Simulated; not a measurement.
# Hybrid functionals on random alloy of the tetragonal HfO2 with Si on Hf sites line, x = 0.0312 (96 atoms), part 4 of 4

What does exact exchange change in random alloy of the tetragonal HfO2 with Si on Hf sites line, x = 0.0312 (96 atoms)?

Kohn-Sham DFT, PBE, PAW (set soft_2), plane waves.

The cell: 31 Hf, 64 O and 1 Si. The host structure and its lattice constant were typed by rule, without a check against the phase diagram. Sampling is at Γ alone, for a cell whose shortest periodic width is 10 Å. Spin–orbit coupling is left out.

So far. Step 9 (A changed input): The fault in the input: an unknown accuracy word (support_functions.accuracy = "tight"). The fix is to type low, medium or high. Step 10 (Other settings): Forces differ from the reference by 0.53 meV/Å r.m.s., 0.10 % of their size; the energy by -4.4 meV/atom.

## (12) The reference in detail (continued)

Electrostatic potential energy in the ac plane at fractional y = 0.623, with atoms of Hf and Si within 0.2 Å of it. With pseudopotentials it is smooth inside the atoms' cores, unlike the true potential.

Ten even steps from '0' (-26 eV) to '9' (20 eV), each cell a mean:
```
9999987779999999998755689999
9999851137999999997300158999
9999720004899999985101037999
9999720005899999986100048999
9999874357999999998532479999
8999998889999889999877899999
5689999999987556899999999976
0258999999973101589999999741
1027999999861010279999998610
0037999999862000379999998620
2368999999985324789999999852
7789998899998778899988999987
9999875568999999998765689999
9998730025899999997310158999
9998500103799999985101037999
9998610004899999986200047999
9999853247999999998532478999
8999987789999989999877899999
5689999999997657899999999976
0158999999973102589999999741
1037999999851010379999998610
0037999999861000379999998620
2368999999985223689999999853
7889999999998777899988999987
```
Columns run along a (10.1 Å; values clipped at the 3rd and 97th percentile), rows up along c (10.4 Å). Atoms in or near the plane, at fractional coordinates: Hf at (0.25, 0.38), Hf at (0.00, 0.12), Si at (0.25, 0.87), Hf at (0.00, 0.62), Hf at (0.75, 0.38), Hf at (0.50, 0.12), Hf at (0.75, 0.88), Hf at (0.50, 0.63).

Mean Löwdin charges: Hf +1.45, O -0.68, Si +1.36 e.

## (13) Local order

Bonds and neighbours are counted at the geometry of the runs.

Density 10.2 g/cm³, 11.16 Å³ an atom.

g(r), total and by pair (bins of 0.2 Å):

| r (Å) | total | O-O | O-Hf | O-Si | Hf-Hf | Hf-Si | Si-Si |
| --- | --- | --- | --- | --- | --- | --- | --- |
| 2.00 | 2.30 | 0.00 | 5.20 | 4.64 | 0.00 | 0.00 | 0.00 |
| 2.20 | 0.45 | 0.00 | 1.00 | 1.48 | 0.00 | 0.00 | 0.00 |
| 2.40 | 2.10 | 0.00 | 4.72 | 4.72 | 0.00 | 0.00 | 0.00 |
| 2.60 | 2.64 | 5.94 | 0.00 | 0.00 | 0.00 | 0.00 | 0.00 |
| 2.80 | 0.00 | 0.00 | 0.00 | 0.00 | 0.00 | 0.00 | 0.00 |
| 3.00 | 0.00 | 0.00 | 0.00 | 0.00 | 0.00 | 0.00 | 0.00 |
| 3.20 | 0.73 | 1.66 | 0.00 | 0.00 | 0.00 | 0.00 | 0.00 |
| 3.40 | 0.36 | 0.81 | 0.00 | 0.00 | 0.00 | 0.00 | 0.00 |
| 3.60 | 2.28 | 2.08 | 0.00 | 0.00 | 12.19 | 12.58 | 0.00 |
| 3.80 | 0.00 | 0.00 | 0.00 | 0.00 | 0.00 | 0.00 | 0.00 |
| 4.00 | 1.45 | 1.64 | 1.62 | 1.22 | 0.00 | 0.00 | 0.00 |
| 4.20 | 2.07 | 0.00 | 4.66 | 4.62 | 0.00 | 0.00 | 0.00 |
| 4.40 | 1.83 | 2.69 | 1.42 | 1.78 | 0.00 | 0.00 | 0.00 |
| 4.60 | 0.54 | 0.02 | 1.20 | 1.28 | 0.00 | 0.00 | 0.00 |
| 4.80 | 0.00 | 0.00 | 0.00 | 0.00 | 0.00 | 0.00 | 0.00 |
| 5.00 | 0.62 | 0.93 | 0.00 | 0.00 | 1.91 | 2.15 | 0.00 |
| 5.20 | 0.42 | 0.65 | 0.00 | 0.00 | 1.15 | 1.01 | 0.00 |
| 5.40 | 1.52 | 0.88 | 2.56 | 2.26 | 0.00 | 0.00 | 0.00 |
| 5.60 | 1.32 | 1.97 | 0.99 | 1.28 | 0.00 | 0.00 | 0.00 |
| 5.80 | 1.30 | 1.32 | 1.60 | 1.59 | 0.00 | 0.00 | 0.00 |
| 6.00 | 0.64 | 1.44 | 0.00 | 0.00 | 0.00 | 0.00 | 0.00 |
| 6.20 | 1.02 | 0.83 | 0.00 | 0.00 | 5.79 | 6.01 | 0.00 |
| 6.40 | 1.57 | 2.34 | 0.60 | 0.80 | 2.32 | 2.40 | 0.00 |
| 6.60 | 1.44 | 0.14 | 3.10 | 2.92 | 0.00 | 0.00 | 0.00 |
| 6.80 | 0.26 | 0.00 | 0.59 | 0.58 | 0.00 | 0.00 | 0.00 |
| 7.00 | 0.24 | 0.01 | 0.54 | 0.54 | 0.00 | 0.00 | 0.00 |
| 7.20 | 0.92 | 1.38 | 0.00 | 0.00 | 2.75 | 3.15 | 0.00 |
| 7.40 | 1.81 | 1.13 | 2.86 | 3.12 | 0.30 | 0.00 | 0.00 |

Bonds by pair of elements; cutoffs follow the first minimum of g(r), held within bounds set by covalent radii, and pairs that aren't listed don't count as bonded:

| pair A-B | cutoff (Å) | bonds | mean length (Å) | spread (Å) | shortest (Å) | B about A | A about B |
| --- | --- | --- | --- | --- | --- | --- | --- |
| O-Hf | 2.82 | 248 | 2.23 | 0.154 | 2.01 | 3.88 | 8 |
| O-Si | 2.16 | 4 | 2.08 | 0.02 | 2.06 | 0.062 | 4 |

How many atoms have how many bonded neighbours:

| element | mean | 3 | 4 | 8 |
| --- | --- | --- | --- | --- |
| Hf | 8 | 0 | 0 | 31 |
| O | 3.94 | 4 | 60 | 0 |
| Si | 4 | 0 | 1 | 0 |

With the cutoffs above, all Hf atoms have 8, 94 % of O atoms have 4 and all Si atoms have 4 bonded neighbours.

A closer look about O46, which bears the longest force: 11 atoms, nearest first, numbered in the order of the input, with positions taken from that point.

| atom | x | y | z | distance (Å) | bonds | Löwdin charge (e) | Fx | Fy | Fz (eV/Å) |
| --- | --- | --- | --- | --- | --- | --- | --- | --- | --- |
| O46 | 0.00 | 0.00 | 0.00 | 0.00 | 4 | -0.66 | -1.65 | -2.10 | 1.44 |
| Si38 | -1.25 | -1.26 | 1.05 | 2.06 | 4 | 1.36 | -0.19 | 0.34 | 0.27 |
| Hf92 | 1.30 | 1.24 | 1.05 | 2.08 | 8 | 1.46 | -0.51 | 0.79 | 0.92 |
| Hf91 | 1.30 | -1.25 | -1.53 | 2.36 | 8 | 1.46 | -0.48 | -1.17 | -0.16 |
| Hf37 | -1.26 | 1.26 | -1.57 | 2.37 | 8 | 1.44 | -0.19 | 0.49 | 0.40 |
| O18 | 0.01 | 2.50 | -0.51 | 2.55 | 4 | -0.69 | 0.19 | 0.23 | -0.09 |
| O48 | -2.52 | 0.01 | -0.48 | 2.57 | 3 | -0.68 | 0.22 | -0.23 | -0.39 |
| O45 | -0.01 | 0.00 | -2.57 | 2.57 | 4 | -0.67 | 0.51 | -0.29 | -0.02 |
| O96 | 2.55 | -0.01 | -0.50 | 2.60 | 4 | -0.66 | -0.17 | 0.30 | 0.27 |
| O33 | 0.01 | -0.01 | 2.62 | 2.62 | 3 | -0.68 | 0.17 | -0.35 | 0.00 |
| O42 | 0.05 | -2.58 | -0.47 | 2.62 | 3 | -0.68 | -0.60 | 0.50 | -0.28 |

The column of bonds counts only the pairs O-Hf within 2.82 Å, O-Si within 2.16 Å; other neighbours, such as metal atoms beside each other in a compound, aren't counted, and periodic images can show an atom twice.

## (14) Summary of results

- free energy per atom: -5463.2736 eV/atom
- density: 10.21 g/cm³
- pressure: 2.238 GPa
- r.m.s. force component: 0.5161 eV/Å
- gap (highest filled to lowest empty level): 2.432 eV
- wall time of the 8 DFT runs: 41 min

In words: In order of size, the gap is 2.35 eV (LDA), 2.41 eV (PBEsol), 2.43 eV (PBE), 2.93 eV (r2SCAN), 3.84 eV (HSE06), 4.12 eV (B3LYP) and 4.59 eV (PBE0). Among the changes of functional, dispersion, potentials or spin set against this reference, functional LDA moves the forces most, by 67 meV/Å r.m.s. (13 %). The gap changes by +1.41 eV with HSE06.

Between filled and empty levels lie 2.43 eV at Γ alone; the mesh holds the band edges only if they fold onto it, so the gap at this level can be narrower or closed. With the cutoffs above, all Hf atoms have 8, 94 % of O atoms have 4 and all Si atoms have 4 bonded neighbours.

What to keep in mind: The geometry was built by rule, was displaced at random and isn't relaxed at this level: its force components are 0.52 eV/Å r.m.s. The pressure of 2.2 GPa belongs to a cell and atoms that aren't relaxed at this level.

Measured cost of this study's runs, whether or not they are used above (SCF and DOS, Hf31SiO64, 96 atoms, k-mesh 1×1×1), all on 4 threads of Arm Neoverse V2, shared host:

| level | cutoff | wall time |
| --- | --- | --- |
| PBE | 420 eV | 42 s |
| HSE06 | 420 eV | 12 min |
| r2SCAN | 500 eV | 71 s |
| LDA | 420 eV | 40 s |
| PBE0 | 420 eV | 13 min |
| PBEsol | 420 eV | 40 s |
| B3LYP | 420 eV | 12 min |
| PBE | 550 eV | 52 s |

[Logs are printed without paths, hosts, clocks, repeated set-up lines and the standing remarks that a program may print on its own settings, such as how far it seeks lower states.]

[Hosts, paths, dates, database ids (printed as entryN), source tags and the programs' standing remarks are cut or masked in the printed files.]
